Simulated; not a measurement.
# Does disorder add resistance in series? Ir(111) layers with 25 % Pd

Two lengths of the disordered region are known. What area resistance does the third give?

**Method.** Plane waves with PAW datasets at their recommended cutoffs (420 eV for most), Fermi-Dirac smearing; ballistic transmission by layer matching. The area resistance is RA = A (h/2e²)(1/T − 1/N), with T the zone-mean transmission per spin and N the lead's channels, both averaged over a few energies near the Fermi level; for magnets each spin is taken apart, with h/e², and the two conduct in parallel. Lateral cell 2x2, PBE, a fresh random draw for each length.

Results; the value marked ? is to be predicted:

| length (Å) | channels N | RA (fΩ m²) |
| --- | --- | --- |
| 8.87 | 5.980 | 0.268 |
| 17.7 | 5.940 | 0.590 |
| 26.6 | 5.980 | ? |

**Estimate by hand.**

Ohm's law makes RA linear in the length: the slope is (0.590 − 0.268)/(17.7 − 8.87) = 0.0364 fΩ m² per Å, or 36 µΩ cm. Then 0.590 + 0.0364 × 8.87. Predicted: 0.913 fΩ m².

What the run gave:

0.831 fΩ m², so the prediction is 9.8 % too high. The three lengths together give 32 µΩ cm. The two increments are 0.32 and 0.24 fΩ m²; with one draw for each length, their difference can't be told from scatter.

Caveats: The scatterers repeat sideways with the small cell. The slope is a raw one; a model of isotropic scattering puts it 1.01 times the bulk value over these lengths. Atoms sit unrelaxed on the host's lattice, and the pair may not mix at random in practice. Spin-orbit coupling is left out, which matters for Ir.

Wall times in the study that this comes from, which may hold more runs than are used here (SCF and transmission, PBE, k-mesh 5×5×1, cutoff 420 eV), all on 4 threads of Arm Neoverse V1, shared host:

| formula | atoms | wall time |
| --- | --- | --- |
| Ir9Pd | 40 | 5.5 min |
| Ir6Pd | 56 | 18 min |
| Ir5Pd | 72 | 30 min |
